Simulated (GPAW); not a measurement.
# Ti L₃ ELNES/XANES of LiTi2O4 (Fd-3m) from DFT

What does one-electron theory with a core hole give for the Ti L₃ edge of LiTi2O4 (Fd-3m)?

Method: X-ray absorption from dipole matrix elements to empty bands, plane-wave PAW LDA, in GPAW 26.7.0.

## 1. Starting point

Symmetry: Fd-3m, No. 227, cubic system. Conventional cell: a = 8.391 Å, b = 8.391 Å, c = 8.391 Å, α = 90.00°, β = 90.00°, γ = 90.00°. Nearest to Ti lie 6 O at 1.98 Å. Nearest to O lie 3 Ti at 1.98 Å and 1 Li at 2.03 Å. Nearest to Li lie 4 O at 2.03 Å. Farther neighbours and most contacts between anions are not listed.

As a file:

```
Ti O Li
1.0
     0.00000    4.19550    4.19550
     4.19550    0.00000    4.19550
     4.19550    4.19550    0.00000
Ti O Li
4 8 2
Cartesian
  3.1466 1.0489 3.1466
  3.1466 3.1466 1.0489
  1.0489 3.1466 3.1466
  1.0489 1.0489 1.0489
  5.3702 5.3702 3.0208
  5.1185 7.4680 5.1185
  3.0208 3.0208 3.0208
  7.4680 5.1185 5.1185
  5.3702 3.0208 5.3702
  5.1185 5.1185 7.4680
  3.0208 5.3702 5.3702
  7.4680 7.4680 7.4680
  6.2933 6.2933 6.2933
  4.1955 4.1955 4.1955
```

## 2. The field without a hole

A plain self-consistent run shows whether there is a gap, which decides the set-up of the core-hole run.

scf.py

```python
import numpy as np
from ase import Atoms
from ase.parallel import parprint, paropen
from gpaw import GPAW, PW, FermiDirac, Mixer, MixerDif, setup_paths
from gpaw.test import gen
setup_paths.insert(0, '.')
gen('Ti', name='nch2p', xcname='LDA', corehole=(2, 1, 0), write_xml=True)
from gpaw.mpi import world
world.barrier()

atoms = Atoms('Ti4O8Li2',
    cell=[[0, 4.1955, 4.1955],
     [4.1955, 0, 4.1955],
     [4.1955, 4.1955, 0]],
    scaled_positions=[[0.125, 0.625, 0.125],
     [0.125, 0.125, 0.625],
     [0.625, 0.125, 0.125],
     [0.125, 0.125, 0.125],
     [0.36, 0.36, 0.92],
     [0.89, 0.33, 0.89],
     [0.36, 0.36, 0.36],
     [0.33, 0.89, 0.89],
     [0.36, 0.92, 0.36],
     [0.89, 0.89, 0.33],
     [0.92, 0.36, 0.36],
     [0.89, 0.89, 0.89],
     [0.75, 0.75, 0.75],
     [0.5, 0.5, 0.5]],
    pbc=True)
atoms.calc = calc = GPAW(legacy_gpaw=True, mode=PW(500), xc='LDA', setups={0: 'nch2p'},
    kpts={'size': (5, 5, 5), 'gamma': True}, occupations=FermiDirac(0.05),
    charge=0, mixer=Mixer(0.1, 5, 50), maxiter=150,
    convergence={'density': 0.0001}, txt='scf.txt')
energy = atoms.get_potential_energy() + calc.get_reference_energy()
ef = calc.get_fermi_level()
out = dict(energy=energy, fermi=ef, forces=atoms.get_forces().tolist())
parprint(f'all-electron energy {energy:.4f} eV, Fermi level {ef:.4f} eV')
ev = np.array([[calc.get_eigenvalues(k, s) for k in range(len(calc.get_ibz_k_points()))] for s in range(calc.get_number_of_spins())])
out['homo'], out['lumo'], out['counts'] = ev[ev < ef].max(), ev[ev > ef].min(), sorted(set((ev < ef).sum((0, 2)).tolist()))
out['filled'] = (ev[:, 0] < ef).sum(1).tolist()
import json
with paropen('out.json', 'w') as f:
    json.dump(out, f)
```

Started as:

```bash
OMP_NUM_THREADS=1 mpirun -n 4 gpaw python scf.py
```

Numbers of over 12 decimals in the logs are rounded to 6 here.

Log:

```text
Input parameters:
  convergence: {density: 0.0001}
  kpts: {gamma: True,
         size: (5, 5, 5)}
  maxiter: 150
  mixer: {backend: pulay,
          beta: 0.1,
          method: separate,
          nmaxold: 5,
          weight: 50}
  mode: {ecut: 500.0,
         name: pw}
  occupations: {fixmagmom: False,
                name: fermi-dirac,
                width: 0.05}
  setups: {0: nch2p}

Initialize ...

[... PAW data sets ...]

Reference energy: -109318.278369  # eV

Spin-paired calculation

[... convergence settings ...]
Symmetries present (total): 6
  [... symmetry matrices ...]

125 k-points: 5 x 5 x 5 Monkhorst-Pack grid
19 k-points in the irreducible part of the Brillouin zone
       k-points in crystal coordinates                weights
   0:     0.00000000    0.00000000    0.00000000          1/125
   1:     0.00000000    0.20000000    0.00000000          2/125
   2:     0.00000000    0.40000000    0.00000000          2/125
   3:     0.20000000   -0.40000000    0.20000000          6/125
   4:     0.20000000    0.20000000    0.00000000          6/125
   5:     0.20000000    0.20000000    0.20000000          6/125
   6:     0.20000000    0.40000000    0.00000000          6/125
   7:     0.20000000    0.40000000    0.20000000          6/125
   8:     0.40000000   -0.20000000    0.00000000          6/125
   9:     0.40000000   -0.20000000    0.20000000         12/125
          ...
  18:     0.40000000    0.40000000    0.40000000          6/125

Wave functions: Plane wave expansion
  Cutoff energy: 500.000 eV
  Number of coefficients (min, max): 3719, 3768
  Pulay-stress correction: 0.000000 eV/Ang^3 (de/decut=0.000000)
  Using FFTW library
  Wavefunction extrapolation:
    Improved wavefunction reuse through dual PAW basis

Occupation numbers: Fermi-Dirac:
  width: 0.0500  # eV

Eigensolver
   Davidson(niter=2)

Densities:
  Coarse grid: 32*32*32 grid
  Fine grid: 64*64*64 grid
  Total Charge: 0.000000

Density mixing:
  Method: separate
  Backend: pulay
  Linear mixing parameter: 0.1
  old densities: 5
  Width of damping distribution: 1.1
  Damping of long wavelength oscillations: 50

[... Hamiltonian set-up ...]
Number of atoms: 14
Number of atomic orbitals: 92
Number of bands in calculation: 63
Number of valence electrons: 98
Bands to converge: occupied

... initialized

Initializing position-dependent things.

Density initialized from atomic densities
Creating initial wave functions:
  63 bands from LCAO basis set

                           O
                    O
                       Li
               O     O
                          O
                   O
                 Li O

        Ti   O
            Ti
              Ti
       Ti

Atomic positions and initial magnetic moments

Positions:
   0 Ti     3.146625    1.048875    3.146625    ( 0.0000,  0.0000,  0.0000)
   1 Ti     3.146625    3.146625    1.048875    ( 0.0000,  0.0000,  0.0000)
   2 Ti     1.048875    3.146625    3.146625    ( 0.0000,  0.0000,  0.0000)
   3 Ti     1.048875    1.048875    1.048875    ( 0.0000,  0.0000,  0.0000)
   4 O      5.370240    5.370240    3.020760    ( 0.0000,  0.0000,  0.0000)
   5 O      5.118510    7.467990    5.118510    ( 0.0000,  0.0000,  0.0000)
   6 O      3.020760    3.020760    3.020760    ( 0.0000,  0.0000,  0.0000)
[...]
11 O      7.467990    7.467990    7.467990    ( 0.0000,  0.0000,  0.0000)
  12 Li     6.293250    6.293250    6.293250    ( 0.0000,  0.0000,  0.0000)
  13 Li     4.195500    4.195500    4.195500    ( 0.0000,  0.0000,  0.0000)

Unit cell:
           periodic     x           y           z      points  spacing
  1. axis:    yes    0.000000    4.195500    4.195500    32     0.1514
  2. axis:    yes    4.195500    0.000000    4.195500    32     0.1514
  3. axis:    yes    4.195500    4.195500    0.000000    32     0.1514

  Lengths:   5.933333   5.933333   5.933333
  Angles:   60.000000  60.000000  60.000000

Effective grid spacing dv^(1/3) = 0.1652

iter:   1  -132.893879
iter:   2  -125.062760   -0.68  -0.94
iter:   3  -119.508880   +0.17  -1.05
iter:   4  -119.684508   -1.04  -1.43
iter:   5  -120.055006   -1.63  -1.41
iter:   6  -119.641329   -0.64  -1.61
iter:   7  -119.486562   -1.61  -1.93
iter:   8  -119.389085   -2.41  -2.09
iter:   9  -119.401112   -3.11  -2.65
iter:  10  -119.395424c  -4.27  -2.53
iter:  11  -119.385322c  -2.83  -2.59
iter:  12  -119.386096c  -3.34  -3.32
iter:  13  -119.386046c  -4.31  -3.62
iter:  14  -119.386070c  -4.68  -3.59
iter:  15  -119.386152c  -4.83  -3.90
iter:  16  -119.386051c  -5.45  -3.72
iter:  17  -119.386050c  -6.08  -4.14c
iter:  18  -119.386055c  -6.48  -4.26c
iter:  19  -119.386065c  -6.37  -4.24c
iter:  20  -119.386051c  -6.45  -4.07c
iter:  21  -119.386048c  -6.00  -4.31c
iter:  22  -119.386048c  -6.73  -4.91c
iter:  23  -119.386051c  -6.86  -5.00c
iter:  24  -119.386049c  -7.17  -4.61c
iter:  25  -119.386049c  -7.41c -5.05c

Converged after 25 iterations.

Dipole moment: (-5.646577, -5.646582, -5.646577) |e|*Ang

Energy contributions relative to reference atoms: (reference = -109318.278369)

Kinetic:       +107.998642
Potential:     -117.524023
External:        +0.000000
XC:            -110.136078
Entropy (-ST):   -0.040649
Local:           +0.295735
SIC:             +0.000000
--------------------------
Free energy:   -119.406373
Extrapolated:  -119.386049

Showing only first 2 kpts
 Kpt  Band  Eigenvalues  Occupancy
  0    47      3.44677    2.00000
  0    48      6.12603    2.00000
  0    49      6.12603    2.00000
  0    50      7.52164    0.00007

  1    47      3.41576    2.00000
  1    48      6.39410    1.99999
  1    49      6.39410    1.99999
  1    50      7.58078    0.00002

Fermi level: 7.00678

No gap
No difference between direct/indirect transitions

Forces in eV/Ang:
  0 Ti   -0.00000    0.00000   -0.00000
  1 Ti   -0.00000   -0.00000    0.00000
  2 Ti    0.00000   -0.00000   -0.00000
  3 Ti    0.00000    0.00000    0.00000
  4 O    -0.31003   -0.30997    0.30997
  5 O     0.30988   -0.30988    0.30988
  6 O     0.30997    0.31003    0.30997
[...]
11 O    -0.30997   -0.31003   -0.30997
 12 Li   -0.00000    0.00000   -0.00000
 13 Li    0.00000   -0.00000    0.00000
Scalar-relativistic atomic LDA calculation for Ti (Titanium, Z=22)
Core hole in 2p state (2p occupation: 6.0)
600 radial gridpoints.
|------------------------------------------------|
|------------------------------------------------|
[... the atom generator's iteration count ...]

Energy contributions:
-------------------------
Kinetic:     +858.169401
XC:           -40.035523
Potential:  -1669.760805
-------------------------
Total:       -851.626927

state      eigenvalue         ekin         rmax
-----------------------------------------------
1s^2.0 :  -178.412898   235.142209        0.046
2s^2.0 :   -19.674824    40.676506        0.270
2p^6.0 :   -16.315972    39.591103        0.219
3s^2.0 :    -2.287902     8.427789        0.869
3p^6.0 :    -1.425558     7.161594        0.900
3d^2.0 :    -0.164024     3.704740        0.977
4s^2.0 :    -0.168799     0.875365        2.882
4p^0.0 :    -0.056429     0.465286        3.811
-----------------------------------------------
(units: Bohr and Hartree)

Generating PAW setup
Kinetic energy of the core from tauc = 793.509929
Cutoffs:
rc(s)=2.400
rc(p)=2.000
rc(d)=2.000
rc(vbar)=1.800
rc(comp)=2.300
rc(nct)=2.400

Kinetic energy of the core states: 789.184048
Charge: 0.0
Core electrons: 10.0
Valence electrons: 12.0
Pseudo-core charge: 0.000001
Shape function alpha=1.890
Pseudo-electron charge 6.382666
state    eigenvalue         norm
--------------------------------
3s(2) :    -2.287902     0.302066
4s(2) :    -0.168799     0.990650
3p(6) :    -1.425558     0.436626
4p(0) :    -0.056429     0.981035
3d(2) :    -0.164024     0.588737
*d    :     0.835976
--------------------------------

Diagonalizing with gridspacing h=0.050

state   all-electron     PAW
-------------------------------
3s:      -2.287902    -2.288205
3p:      -1.425558    -1.426242
3d:      -0.164024    -0.164519
*f:                    0.065395
-------------------------------
all-electron energy -109437.6644 eV, Fermi level 7.0068 eV
```

It took 88 s on 4 MPI ranks of Arm Neoverse N1, shared host; peak memory 0.3 GiB; 5.8 min of CPU time.

The mesh shows no gap, so the system is treated as a metal and the core electron is put at the Fermi level (neutral cell).

## 3. Spectrum without a core hole, Ti atom 1

Without a hole the spectrum is the empty density of states of the right symmetry on the absorber, weighted by matrix elements. It needs only the small cell and serves as the baseline. The data set with a hole of occupation 0 only carries the core orbital.

The absorber has 6 O at 1.98 Å (distorted octahedral, site symmetry -3m).

xas.py

```python
import numpy as np
from ase import Atoms
from ase.parallel import parprint, paropen
from gpaw import GPAW, PW, FermiDirac, Mixer, MixerDif, setup_paths
from gpaw.test import gen
setup_paths.insert(0, '.')
gen('Ti', name='nch2p', xcname='LDA', corehole=(2, 1, 0), write_xml=True)
from gpaw.mpi import world
world.barrier()

atoms = Atoms('Ti4O8Li2',
    cell=[[0, 4.1955, 4.1955],
     [4.1955, 0, 4.1955],
     [4.1955, 4.1955, 0]],
    scaled_positions=[[0.125, 0.625, 0.125],
     [0.125, 0.125, 0.625],
     [0.625, 0.125, 0.125],
     [0.125, 0.125, 0.125],
     [0.36, 0.36, 0.92],
     [0.89, 0.33, 0.89],
     [0.36, 0.36, 0.36],
     [0.33, 0.89, 0.89],
     [0.36, 0.92, 0.36],
     [0.89, 0.89, 0.33],
     [0.92, 0.36, 0.36],
     [0.89, 0.89, 0.89],
     [0.75, 0.75, 0.75],
     [0.5, 0.5, 0.5]],
    pbc=True)
atoms.calc = calc = GPAW(legacy_gpaw=True, mode=PW(500), xc='LDA', setups={0: 'nch2p'},
    kpts={'size': (7, 7, 7), 'gamma': True}, occupations=FermiDirac(0.1),
    charge=0, mixer=Mixer(0.1, 5, 50), maxiter=150,
    convergence={'density': 0.0001}, txt='scf.txt')
energy = atoms.get_potential_energy() + calc.get_reference_energy()
ef = calc.get_fermi_level()
out = dict(energy=energy, fermi=ef, forces=atoms.get_forces().tolist())
parprint(f'all-electron energy {energy:.4f} eV, Fermi level {ef:.4f} eV')
ev = np.array([[calc.get_eigenvalues(k, s) for k in range(len(calc.get_ibz_k_points()))] for s in range(calc.get_number_of_spins())])
out['homo'], out['lumo'], out['counts'] = ev[ev < ef].max(), ev[ev > ef].min(), sorted(set((ev < ef).sum((0, 2)).tolist()))
out['filled'] = (ev[:, 0] < ef).sum(1).tolist()

from ase.units import Ha
from gpaw.xas import dipole_matrix_elements
nb = int(calc.get_number_of_electrons() / 2) + 111
top, nb = nb, nb + 8 + nb // 12
nscf = calc.fixed_density(kpts={'size': (7, 7, 7), 'gamma': True}, nbands=nb,
    convergence={'bands': top, 'eigenstates': 1e-5}, maxiter=60, txt='nscf.txt')
cell = atoms.cell.array
ops = [cell.T @ U.T @ np.linalg.inv(cell.T) for U in nscf.wfs.kd.symmetry.op_scc]
E = np.arange(-25, 34, 0.1)
fwhm = np.interp(E, [4, 25], [0.9, 3.5])
Y, X, zero, highest = 0, 0, 1e9, 1e9
for spin in range(nscf.get_number_of_spins()):
    wfs = nscf.wfs
    A = dipole_matrix_elements(wfs.setups[0])
    eps = np.zeros((wfs.kd.nibzkpts, nb))
    d = np.zeros((3, A.shape[1], wfs.kd.nibzkpts, nb), complex)
    for kpt in wfs.kpt_u:
        if kpt.s == spin and 0 in kpt.P_ani:
            eps[kpt.k] = kpt.eps_n * Ha
            d[:, :, kpt.k] = (kpt.weight * wfs.nspins / 2) ** 0.5 * np.inner(A, kpt.P_ani[0])
    world.sum(eps)
    world.sum(d)
    T = np.einsum('amkn,bmkn->abkn', d, d.conj()).real
    T = sum(np.einsum('ai,ijkn,bj->abkn', R, T, R) for R in ops) / len(ops)
    empty = eps > ef
    zero, highest = min(zero, eps[empty].min()), min(highest, eps[:, top - 1].min())
    lines = [(eps, T, empty)] if spin == 0 else lines + [(eps, T, empty)]
for eps, T, empty in lines:
    f = np.einsum('aakn->akn', T).reshape(3, -1)
    x = eps.ravel() - zero
    w = np.interp(x, E, fwhm) / 2.35482
    g = np.exp(-0.5 * ((E[:, None] - x) / w) ** 2) / (w * (2 * np.pi) ** 0.5)
    Y = Y + (f * empty.ravel()) @ g.T
    X = X + (f * ~empty.ravel()) @ g.T
out.update(E=E.round(2).tolist(), xas=Y.tolist(), xes=X.tolist(), zero=zero, valid=highest - zero, nk=len(eps), nb=nb)
for i in range(0, len(E), 10):
    parprint(f'{E[i]:7.2f}', *(f'{v:10.3e}' for v in Y[:, i]))
import json
with paropen('out.json', 'w') as f:
    json.dump(out, f)
```

Started as:

```bash
OMP_NUM_THREADS=1 mpirun -n 4 gpaw python xas.py
```

Log:

```text
Input parameters:
  convergence: {density: 0.0001}
  kpts: {gamma: True,
         size: (7, 7, 7)}
  maxiter: 150
  mixer: {backend: pulay,
          beta: 0.1,
          method: separate,
          nmaxold: 5,
          weight: 50}
  mode: {ecut: 500.0,
         name: pw}
  occupations: {fixmagmom: False,
                name: fermi-dirac,
                width: 0.1}
  setups: {0: nch2p}

Initialize ...

[...]
*d    :     0.835976
--------------------------------

Diagonalizing with gridspacing h=0.050

state   all-electron     PAW
-------------------------------
3s:      -2.287902    -2.288205
3p:      -1.425558    -1.426242
3d:      -0.164024    -0.164519
*f:                    0.065395
-------------------------------
all-electron energy -109437.6650 eV, Fermi level 6.9997 eV
[...]
32.00  2.819e-04  2.819e-04  2.819e-04
  33.00  3.084e-04  3.084e-04  3.084e-04
[key lines of the parts left out:]
Converged after 19 iterations.
Dipole moment: (-5.643074, -5.643076, -5.643074) |e|*Ang
Free energy:   -119.465517
Fermi level: 6.99975
```

Elapsed: 7.2 min, on 4 MPI ranks; peak memory 0.61 GiB; 29 min of CPU time.

The Ti L₃ spectrum, Ti atom 1, no core hole (energy from the lowest empty level; intensity scaled to a mean of 1 over the first 20 eV):

```
E (eV)  intensity
  -2.0       0.00
  -1.5       0.00
  -1.0       0.01
  -0.5       0.23
   0.0       1.47
   0.5       4.46
   1.0       6.78
   1.5       5.02
   2.0       1.19
   2.5       0.59
   3.0       2.33
   3.5       5.35
   4.0       4.84
   4.5       1.24
   5.0       0.15
   5.5       0.13
   6.0       0.24
   6.5       0.32
   7.0       0.23
   7.5       0.10
   8.0       0.06
   8.5       0.09
   9.0       0.13
   9.5       0.16
  10.0       0.20
  10.5       0.24
  11.0       0.26
  11.5       0.25
  12.0       0.23
  12.5       0.22
  13.0       0.22
  13.5       0.25
  14.0       0.30
  14.5       0.35
  15.0       0.38
  15.5       0.38
  16.0       0.35
  16.5       0.30
  17.0       0.26
  17.5       0.24
  18.0       0.24
  18.5       0.25
  19.0       0.27
  19.5       0.30
  20.0       0.33
  20.5       0.35
  21.0       0.36
  21.5       0.37
  22.0       0.36
  22.5       0.35
  23.0       0.33
  23.5       0.32
  24.0       0.31
  24.5       0.29
  25.0       0.28
  25.5       0.27
  26.0       0.26
  26.5       0.25
  27.0       0.23
  27.5       0.22
  28.0       0.21
  28.5       0.21
  29.0       0.21
  29.5       0.23
  30.0       0.25
  30.5       0.28
  31.0       0.30
  31.5       0.33
  32.0       0.35
```

Main maxima below 30 eV (height): 1.1 eV (6.81), 3.7 eV (5.88), 6.5 eV (0.32) and 15.2 eV (0.38). At an L edge the dipole rule selects empty d (and weakly s) states on the absorber, and the strong line at the onset measures the empty part of its d band. 2p–3d multiplets, which reshape such L edges, aren't in a one-electron spectrum.

The same matrix elements for filled bands give the Ti L₃ emission of Ti atom 1 (ground-state approximation; energy from the lowest empty level, largest value 1):

| E (eV) | emission |
| --- | --- |
| -24.00 | 0.00 |
| -23.25 | 0.00 |
| -22.50 | 0.00 |
| -21.75 | 0.00 |
| -21.00 | 0.00 |
| -20.25 | 0.03 |
| -19.50 | 0.07 |
| -18.75 | 0.03 |
| -18.00 | 0.00 |
| -17.25 | 0.00 |
| -16.50 | 0.00 |
| -15.75 | 0.00 |
| -15.00 | 0.00 |
| -14.25 | 0.00 |
| -13.50 | 0.00 |
| -12.75 | 0.00 |
| -12.00 | 0.00 |
| -11.25 | 0.00 |
| -10.50 | 0.00 |
| -9.75 | 0.00 |
| -9.00 | 0.01 |
| -8.25 | 0.09 |
| -7.50 | 0.37 |
| -6.75 | 0.96 |
| -6.00 | 0.97 |
| -5.25 | 0.60 |
| -4.50 | 0.35 |
| -3.75 | 0.11 |
| -3.00 | 0.01 |
| -2.25 | 0.00 |
| -1.50 | 0.03 |
| -0.75 | 0.54 |
| 0.00 | 0.82 |
| 0.75 | 0.06 |
| 1.50 | 0.00 |
| 2.25 | 0.00 |
| 3.00 | 0.00 |

Emission maxima: -19.4 eV (0.08), -6.6 eV (1.00) and -0.2 eV (0.98).

## 4. Cell without a hole, the energy reference

The photon energy needs a difference of total energies, so the cell and mesh of the coming hole run are first run without a hole.

Edit scf.py of step 2 so:

```diff
@@ -30,3 +30,3 @@
 atoms.calc = calc = GPAW(legacy_gpaw=True, mode=PW(500), xc='LDA', setups={0: 'nch2p'},
-    kpts={'size': (5, 5, 5), 'gamma': True}, occupations=FermiDirac(0.05),
+    kpts={'size': (5, 5, 5), 'gamma': True}, occupations=FermiDirac(0.1),
     charge=0, mixer=Mixer(0.1, 5, 50), maxiter=150,
```

Started as:

```bash
OMP_NUM_THREADS=1 mpirun -n 4 gpaw python scf.py
```

Log:

```text
Input parameters:
  convergence: {density: 0.0001}
  kpts: {gamma: True,
         size: (5, 5, 5)}
  maxiter: 150
  mixer: {backend: pulay,
          beta: 0.1,
          method: separate,
          nmaxold: 5,
          weight: 50}
  mode: {ecut: 500.0,
         name: pw}
  occupations: {fixmagmom: False,
                name: fermi-dirac,
                width: 0.1}
  setups: {0: nch2p}

Initialize ...

[...]
4s(2) :    -0.168799     0.990650
3p(6) :    -1.425558     0.436626
4p(0) :    -0.056429     0.981035
3d(2) :    -0.164024     0.588737
*d    :     0.835976
--------------------------------

Diagonalizing with gridspacing h=0.050

state   all-electron     PAW
-------------------------------
3s:      -2.287902    -2.288205
3p:      -1.425558    -1.426242
3d:      -0.164024    -0.164519
*f:                    0.065395
-------------------------------
all-electron energy -109437.6665 eV, Fermi level 6.9979 eV
[key lines of the parts left out:]
Converged after 27 iterations.
Dipole moment: (-5.645089, -5.645093, -5.645089) |e|*Ang
Free energy:   -119.465897
Fermi level: 6.99794
```

Run time: 91 s. Hardware: 4 MPI ranks; peak memory 0.31 GiB; 6 min of CPU time.

Reference energy: -109437.667 eV with the cores included.

[end of part 1 of 2]

[Banner, clock and machine lines of the logs are left out without a mark of their own.]

[Logs are printed without paths, hosts, clocks, repeated set-up lines and the standing remarks that a program may print on its own settings, such as how far it seeks lower states.]

[Hosts, paths, dates, database ids (printed as entryN), source tags and the programs' standing remarks are cut or masked in the printed files.]

[Lists of maxima count a maximum above −3 eV only where it reaches 4 % of the highest in the window and stands out from its surroundings by 2 % of it (1.5 % where it reaches 55 %); shoulders and weaker maxima are passed over, and of the rest the first, up to two pre-edge ones and the few strongest are named.]
